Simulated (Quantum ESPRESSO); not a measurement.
# Band extrema and thermoelectric coefficients of Ba2SO (invented, CuAu-ordered zincblende type), part 4 of 6

How do electrons and holes move in Ba2SO (invented, CuAu-ordered zincblende type)? Find the band edges, their curvature and the transport coefficients against doping.

Quantum ESPRESSO 7.5; DFT PBE, scalar-relativistic, plane waves, GBRV ultrasoft pseudopotentials.

So far, gap on the ground-state mesh (eV): step 2 (a first look on a coarse mesh) 1.67; step 3 (relaxing the structure) 2.15. The relaxed cell has a = 4.584, c = 6.472 Å (conventional setting).

### Step 5. Band mesh and path

A mesh of 12×12×10 points at fixed density shows where the extrema lie and feeds the interpolation.

nscf.in reads:

```
&control
  verbosity = 'high'
   calculation = 'nscf'
   prefix = 'x'
   outdir = './tmp'
   pseudo_dir = './pseudo'
/
&system
  nbnd = 26
   ibrav = 0
   nat = 4
   ntyp = 3
   ecutwfc = 45.0
   ecutrho = 270.0
   occupations = 'fixed'
/
&electrons
  diago_full_acc = .true.
  diago_thr_init = 1.0d-9
   conv_thr = 1.0d-12
   mixing_beta = 0.7
   electron_maxstep = 100
/
ATOMIC_SPECIES
 O      15.9990  O.upf
 S      32.0600  S.upf
 Ba    137.3270  Ba.upf
CELL_PARAMETERS angstrom
     4.584309580    0.000000000    0.000000000
     0.000000000    4.584309580    0.000000000
     0.000000000    0.000000000    6.472043862
ATOMIC_POSITIONS crystal
 O      0.000000000   0.000000000   0.000000000
 S      0.500000000   0.500000000   0.500000000
 Ba     0.000000000   0.500000000   0.201868694
 Ba     0.500000000   0.000000000   0.798131306
K_POINTS automatic
 12 12 10 0 0 0
```

The run is started by

```console
> OMP_NUM_THREADS=1 mpirun -n 4 pw.x -nk 4 -in nscf.in > nscf.out
```

The log of the run:

```text
[banner, memory and clock lines left out]
Program PWSCF v.7.5

     Atomic positions and unit cell read from directory:
     ./tmp/x.save/

     Message from routine setup:
     using ibrav=0 with symmetry is DISCOURAGED, use correct ibrav instead

     G-vector sticks info

     bravais-lattice index     =            0
     lattice parameter (alat)  =       8.6631  a.u.
     unit-cell volume          =     917.8800 (a.u.)^3
     number of atoms/cell      =            4
     number of atomic types    =            3
     number of electrons       =        32.00
     number of Kohn-Sham states=           26
     kinetic-energy cutoff     =      45.0000  Ry
     charge density cutoff     =     270.0000  Ry
     Exchange-correlation= SLA  PW   PBE  PBE
                           (   1   4   3   4   0   0   0)

     celldm(1)=   8.663090  celldm(2)=   0.000000  celldm(3)=   0.000000
     celldm(4)=   0.000000  celldm(5)=   0.000000  celldm(6)=   0.000000

     crystal axes: (cart. coord. in units of alat)
               a(1) = (   1.000000   0.000000   0.000000 )
               a(2) = (   0.000000   1.000000   0.000000 )
               a(3) = (   0.000000   0.000000   1.411782 )

     reciprocal axes: (cart. coord. in units 2 pi/alat)
               b(1) = (  1.000000  0.000000  0.000000 )
               b(2) = (  0.000000  1.000000  0.000000 )
               b(3) = (  0.000000  0.000000  0.708325 )

     PseudoPot. # 1 for O  read from file:
     ./pseudo/O.upf
     Pseudo is Ultrasoft + core correction, Zval =  6.0
     Using radial grid of  737 points,  5 beta functions with:
                l(1) =   0
                l(2) =   0
                l(3) =   1
                l(4) =   1
                l(5) =   2
     Q(r) pseudized with  8 coefficients,  rinner =    0.900   0.900   0.900
                                                       0.900   0.900

     PseudoPot. # 2 for S  read from file:
     ./pseudo/S.upf
     Pseudo is Ultrasoft + core correction, Zval =  6.0
     Using radial grid of  907 points,  6 beta functions with:
                l(1) =   0
                l(2) =   0
                l(3) =   1
                l(4) =   1
                l(5) =   2
                l(6) =   2
     Q(r) pseudized with  8 coefficients,  rinner =    1.300   1.300   1.300
                                                       1.300   1.300

     PseudoPot. # 3 for Ba read from file:
     ./pseudo/Ba.upf
     Pseudo is Ultrasoft + core correction, Zval = 10.0
     Using radial grid of  907 points,  7 beta functions with:
                l(1) =   0
                l(2) =   0
                l(3) =   1
                l(4) =   1
                l(5) =   2
                l(6) =   2
                l(7) =   3
     Q(r) pseudized with  6 coefficients,  rinner =    1.700   1.700   1.700
                                                       1.700   1.700   1.700
                                                       1.700

     atomic species   valence    mass     pseudopotential
     O                 6.00    15.99900     O ( 1.00)
     S                 6.00    32.06000     S ( 1.00)
     Ba               10.00   137.32700     Ba( 1.00)

      8 Sym. Ops. (no inversion) found

   Cartesian axes

     site n.     atom                  positions (alat units)
         1        O      tau(   1) = (   0.0000000   0.0000000   0.0000000  )
         2        S      tau(   2) = (   0.5000000   0.5000000   0.7058908  )
         3        Ba     tau(   3) = (   0.0000000   0.5000000   0.2849945  )
         4        Ba     tau(   4) = (   0.5000000   0.0000000   1.1267871  )

   Crystallographic axes

     site n.     atom                  positions (cryst. coord.)
         1        O      tau(   1) = (  0.0000000  0.0000000  0.0000000  )
         2        S      tau(   2) = (  0.5000000  0.5000000  0.5000000  )
         3        Ba     tau(   3) = (  0.0000000  0.5000000  0.2018687  )
         4        Ba     tau(   4) = (  0.5000000  0.0000000  0.7981313  )

     number of k points=   168
                       cart. coord. in units 2pi/alat
        k(    1) = (   0.0000000   0.0000000   0.0000000), wk =   0.0013889
        k(    2) = (   0.0000000   0.0000000   0.0708325), wk =   0.0027778
        k(    3) = (   0.0000000   0.0000000   0.1416650), wk =   0.0027778
        k(    4) = (   0.0000000   0.0000000   0.2124975), wk =   0.0027778
        k(    5) = (   0.0000000   0.0000000   0.2833299), wk =   0.0027778
        k(    6) = (   0.0000000   0.0000000  -0.3541624), wk =   0.0013889
        [...]

                       cryst. coord.
        k(    1) = (   0.0000000   0.0000000   0.0000000), wk =   0.0013889
        k(    2) = (   0.0000000   0.0000000   0.1000000), wk =   0.0027778
        k(    3) = (   0.0000000   0.0000000   0.2000000), wk =   0.0027778
        k(    4) = (   0.0000000   0.0000000   0.3000000), wk =   0.0027778
        k(    5) = (   0.0000000   0.0000000   0.4000000), wk =   0.0027778
        k(    6) = (   0.0000000   0.0000000  -0.5000000), wk =   0.0013889
        [...]

     Dense  grid:    68759 G-vectors     FFT dimensions: (  45,  45,  64)

     Smooth grid:    37465 G-vectors     FFT dimensions: (  40,  40,  54)

     Dynamical RAM for                 wfc:       1.86 MB

     Dynamical RAM for     wfc (w. buffer):       1.86 MB

     Dynamical RAM for           str. fact:       3.15 MB

     Dynamical RAM for           local pot:       0.00 MB

     Dynamical RAM for          nlocal pot:       5.78 MB

     Dynamical RAM for                qrad:       7.39 MB

     Dynamical RAM for          rho,v,vnew:       6.11 MB

     Dynamical RAM for           G-vectors:       4.22 MB

     Dynamical RAM for          h,s,v(r/c):       0.12 MB

     Dynamical RAM for          <psi|beta>:       0.03 MB

     Dynamical RAM for                 psi:       3.71 MB

     Dynamical RAM for                hpsi:       3.71 MB

     Dynamical RAM for                spsi:       3.71 MB

     Dynamical RAM for      wfcinit/wfcrot:       3.73 MB

     Dynamical RAM for           addusdens:      93.64 MB

     Check: negative core charge=   -0.000001

     The potential is recalculated from file :
     ./tmp/x.save/charge-density

     negative rho (up, down):  1.697E-01 0.000E+00
     Starting wfcs are   34 randomized atomic wfcs

     Band Structure Calculation
     Davidson diagonalization with overlap

     Computing kpt #:     1  of    42 on this pool

     Computing kpt #:     2  of    42 on this pool

     Computing kpt #:     3  of    42 on this pool

     Computing kpt #:     4  of    42 on this pool

     Computing kpt #:     5  of    42 on this pool

     Computing kpt #:     6  of    42 on this pool

     Computing kpt #:     7  of    42 on this pool

     Computing kpt #:     8  of    42 on this pool

     Computing kpt #:     9  of    42 on this pool

     Computing kpt #:    10  of    42 on this pool

     Computing kpt #:    11  of    42 on this pool

     Computing kpt #:    12  of    42 on this pool

     Computing kpt #:    13  of    42 on this pool

     Computing kpt #:    14  of    42 on this pool

     Computing kpt #:    15  of    42 on this pool

     Computing kpt #:    16  of    42 on this pool

[...]
Computing kpt #:    35  of    42 on this pool

     Computing kpt #:    36  of    42 on this pool

     Computing kpt #:    37  of    42 on this pool

     Computing kpt #:    38  of    42 on this pool

     Computing kpt #:    39  of    42 on this pool

     Computing kpt #:    40  of    42 on this pool

     Computing kpt #:    41  of    42 on this pool

     Computing kpt #:    42  of    42 on this pool

     ethr =  1.00E-09,  avg # of iterations = 50.4

     End of band structure calculation

          k = 0.0000 0.0000 0.0000 (  4679 PWs)   bands (ev):

   -21.2474 -21.1472 -10.3601  -6.9374  -6.6232  -6.6232  -6.3317  -6.2447
    -6.2447  -4.7370   3.3436   3.6635   3.7282   3.7282   4.5945   4.5945
     6.7990   8.0315   8.9186  10.1557  10.7227  10.7227  10.8981  11.6392
    11.9095  12.3918

          k = 0.0000 0.0000 0.0708 (  4682 PWs)   bands (ev):

   -21.2466 -21.1481 -10.3591  -6.9495  -6.6207  -6.6207  -6.3252  -6.2475
    -6.2475  -4.7285   3.3345   3.6360   3.7454   3.7454   4.5706   4.5706
     6.8917   8.0334   8.9827  10.1756  10.6689  10.7596  10.7596  11.7533
    11.8367  12.4138

          k = 0.0000 0.0000 0.1417 (  4678 PWs)   bands (ev):

   -21.2443 -21.1504 -10.3565  -6.9797  -6.6142  -6.6142  -6.3094  -6.2549
    -6.2549  -4.7062   3.3030   3.5771   3.7955   3.7955   4.5031   4.5031
     7.1450   8.0637   9.1263  10.2328  10.2431  10.8598  10.8598  11.6603
    11.7708  12.4807

          k = 0.0000 0.0000 0.2125 (  4686 PWs)   bands (ev):

   -21.2413 -21.1535 -10.3532  -7.0146  -6.6057  -6.6057  -6.2922  -6.2645
    -6.2645  -4.6787   3.2480   3.5291   3.8736   3.8736   4.4039   4.4039
     7.4929   8.1599   9.2210   9.8412  10.3181  10.9921  10.9921  11.4455
    11.4531  12.5162

     [... levels at further points cut ...]
          k =-0.5000-0.5000-0.3542 (  4656 PWs)   bands (ev):

   -21.1639 -21.1639 -10.7427  -7.3052  -6.9267  -6.5509  -6.5509  -6.3421
    -5.5348  -4.4887   3.8330   3.8330   3.9884   3.9884   4.2389   4.6526
     7.9915   8.4506   8.5435   8.5435  10.8861  11.2406  11.2406  12.0715
    12.5831  13.1836

     highest occupied, lowest unoccupied level (ev):     4.6526    6.7990

     XML data file, pseudopotentials, collected wavefunctions
```

It took 66 s on 4 MPI ranks of Arm Neoverse V2, shared host; peak memory 0.16 GiB.

Numbers from this step:

```
gap on the band mesh : 2.146 eV
```

(Part 4 of 6 ends here.)

[Launcher and loader lines and one remark on files are left out of these logs.]

[Logs are printed without paths, hosts, clocks, repeated set-up lines and the standing remarks that a program may print on its own settings, such as how far it seeks lower states.]

[Hosts, paths, dates, database ids (printed as entryN), source tags and the programs' standing remarks are cut or masked in the printed files.]
